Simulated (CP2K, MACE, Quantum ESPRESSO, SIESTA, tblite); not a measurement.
# How strongly do the parts of beta-cristobalite SiO2 on Si(001), 6 planes of Si in the oxide (88 atoms) bind? Programs compared

How much energy holds the two parts of beta-cristobalite SiO2 on Si(001), 6 planes of Si in the oxide (88 atoms) together at one geometry, and how far do cheaper bases, tight binding and learned potentials lie from plane waves?

Results are calculated, not measured.

## 1. The structure

The cell holds 88 atoms (44 Si, 28 O and 16 H), with edges of 7.73, 7.73 and 35.88 Å. Recipe: Eight planes of Si(001) in a cell of 7.73 Å, with 6 Si planes of ideal beta-cristobalite stretched to that cell (and shortened by 10 % along the normal); half of the surface Si bond to the oxide by two O, the other half take two H; H on the bottom face and on the outer O; displaced by a Gaussian of 0.06 Å, 15 Å of vacuum, lowest layers held. Relaxed with the MACE-MP-0b2 potential. The H of the bottom face were then freed and relaxed too. Lattice constants are starting values near those of PBE. Regions: Si, 44 atoms; SiO2, 44 atoms.

## 2. The reference input

Quantum ESPRESSO 7.5: Kohn-Sham DFT, PBE+D3(BJ), SSSP efficiency 1.3.0 pseudopotentials, plane waves. Its input, pw.in, for the unchanged cell:

```
&control
  calculation = 'scf'
  pseudo_dir = './pseudo'
  outdir = './tmp'
  disk_io = 'none'
  tprnfor = .true.
/
&system
  ibrav = 0
  nat = 88
  ntyp = 3
  ecutwfc = 60
  ecutrho = 480
  nosym = .true.
  occupations = 'smearing'
  smearing = 'fd'
  degauss = 0.003675
  vdw_corr = 'dft-d3'
  dftd3_version = 4
  dftd3_threebody = .false.
/
&electrons
  conv_thr = 4.4e-07
  electron_maxstep = 100
  mixing_beta = 0.4
  mixing_mode = 'local-TF'
  diagonalization = 'david'
/
ATOMIC_SPECIES
Si 28.085 Si.upf
O 15.999 O.upf
H 1.008 H.upf
CELL_PARAMETERS angstrom
7.73433 -0.00000 0.00000
-0.00000 7.73433 0.00000
0.00000 0.00000 35.88221
ATOMIC_POSITIONS crystal
Si 0.99758 0.00566 0.20851
Si 0.24303 0.98071 0.24777
Si 0.24334 0.24841 0.28456
Si 0.49463 0.25270 0.32261
[... 82 atom lines left out ...]
H 0.71400 0.53677 0.81029
H 0.39407 0.84117 0.83596
K_POINTS gamma
```

```console
$ OMP_NUM_THREADS=1 mpirun -np 4 pw.x -in pw.in > output.txt
```

The job ended after 9.1 min (4 MPI ranks of Arm Neoverse V1, shared host; peak memory 8 GiB; 37 min of CPU time).

It converged with an r.m.s. force component of 0.35 eV/Å.

## 3. Programs and settings

Every level solves the same cells as single points, and levels with atom-centred bases add cells with ghost atoms. CPU time is summed over a level's finished runs, on a host shared with the other runs, so it is rough; the force column is the median over cells of the r.m.s. difference of force components from the reference.

| level | basis or training data | k-points | runs finished | CPU time | peak memory (GiB) | force difference (meV/Å) |
| --- | --- | --- | --- | --- | --- | --- |
| QE, PBE+D3(BJ) | plane waves, SSSP efficiency, 60/480 Ry | Γ | 7 of 7 | 4.1 h | 8.0 | reference |
| CP2K double zeta, PBE+D3(BJ) | DZVP-UZH, GTH-PBE potentials, 600 Ry | Γ | 9 of 9 | - | - | 62 |
| tblite GFN1-xTB | tight binding with its own dispersion term | Γ | 3 of 7 | - | - | 401 |
| MACE MP-0b2 small | trained on PBE(+U) plane-wave data | - | 7 of 7 | - | - | 264 |
| MACE MPA-0 medium | trained on PBE(+U) plane-wave data | - | 7 of 7 | - | - | 182 |

Runs without a converged result: tblite GFN1-xTB, 4 single points (not converged). A level enters a table below only where it finished every cell that the table needs.

The reference's own r.m.s. force component runs from 222 to 923 meV/Å over these cells.

## 4. Interaction energy

Whole cell less its two parts, each frozen at its place in the whole and solved in the same cell at the same level, so that each level's energy zero cancels. The face is 59.82 Å²; the nearest atoms of the two parts stand 1.68 Å apart. Counterpoise: each part solved again with the other's basis functions left in place, without its atoms.

```tsv
level	interaction (eV)	per area (meV/Å²)	with counterpoise (meV/Å²)	pairwise dispersion term (meV/Å²)	the rest (meV/Å²)	net force on the upper part, outwards (eV/Å)
QE, PBE+D3(BJ)	-16.431	-274.7	-	-15.5	-259.2	-1.80
CP2K double zeta, PBE+D3(BJ)	-16.096	-269.1	-265.9	-15.3	-253.8	-1.37
MACE MP-0b2 small	-14.131	-236.2	-	-	-	-0.28
MACE MPA-0 medium	-15.901	-265.8	-	-	-	-1.74
```

The rest is the uncorrected interaction less the dispersion term. Worked for the reference: -23013.7381 eV for the whole, less -5151.8611 and -17845.4459 eV for the parts, leaves -16.4311 eV; over 59.82 Å² that is -274.7 meV/Å², or -4.40 J/m².

## 5. Moving the upper part

The upper part is moved rigidly along the normal; energies are in meV/Å², less that of the unmoved cell at the same level, with no counterpoise.

```tsv
level	-0.3 Å	+0.4 Å	+1.2 Å	+3 Å
QE, PBE+D3(BJ)	28.08	54.90	196.70	253.64
CP2K double zeta, PBE+D3(BJ)	29.14	53.82	192.52	247.91
MACE MP-0b2 small	28.42	46.09	172.67	231.74
MACE MPA-0 medium	24.40	47.82	192.20	260.29
```

## 6. Gaps

Highest filled to lowest empty Kohn-Sham level on the runs' k-points, in eV; a dash marks partly filled levels or a spacing under 0.15 eV.

```tsv
level	whole	lower part	upper part
QE, PBE+D3(BJ)	0.31	1.11	-
CP2K double zeta, PBE+D3(BJ)	0.36	1.25	-
```

## 7. Findings

With plane waves (PBE+D3(BJ)) the parts bind by 274.7 meV/Å² at this geometry: the dispersion term gives -15.5 and the rest -259.2 meV/Å². The reference's net force on the upper part is 1.8 eV/Å towards the lower one, so its minimum lies at another spacing. CP2K double zeta, PBE+D3(BJ) gives -269.1 meV/Å²; counterpoise takes 3.2 off the binding and leaves -265.9, farther from the reference.

CP2K double zeta, PBE+D3(BJ) shares the reference's dispersion term within 1 meV/Å², so agreement with it tests only the rest. The learned potentials give -236.2 (MACE MP-0b2 small) and -265.8 (MACE MPA-0 medium) meV/Å². They carry no dispersion term, so the fair yardstick is the reference without it, -259.2 meV/Å². MACE MP-0b2 small lies over 10 meV/Å² from it. Among the positions run, the reference is lowest at the unmoved cell, and so are the 3 other levels that ran the same positions. The gap of the whole cell runs from 0.31 to 0.36 eV over the DFT levels.

Caveats: The parts are frozen, so their deformation isn't counted. Without counterpoise, atom-centred bases tend to overbind, since each part borrows the other's functions; counterpoise can overcorrect a small basis. The parts also feel their periodic images across the vacuum, and no dipole correction is made. No level relaxed the geometry, so these aren't equilibrium binding energies. The reference samples only Γ, in a cell whose shortest periodic width is 8 Å. The reference isn't exact: its cutoffs and mesh weren't converged further here. The learned potentials mimic data converged in k, so the sampling error of the reference's coarse mesh counts against them here, while programs on the same mesh share it. Where levels are smeared, the DFT runs use Fermi–Dirac occupations at 580 K (0.05 eV), and energies are free energies.

[Logs are printed without paths, hosts, clocks, repeated set-up lines and the standing remarks that a program may print on its own settings, such as how far it seeks lower states.]

[Hosts, paths, dates, database ids (printed as entryN), source tags and the programs' standing remarks are cut or masked in the printed files.]
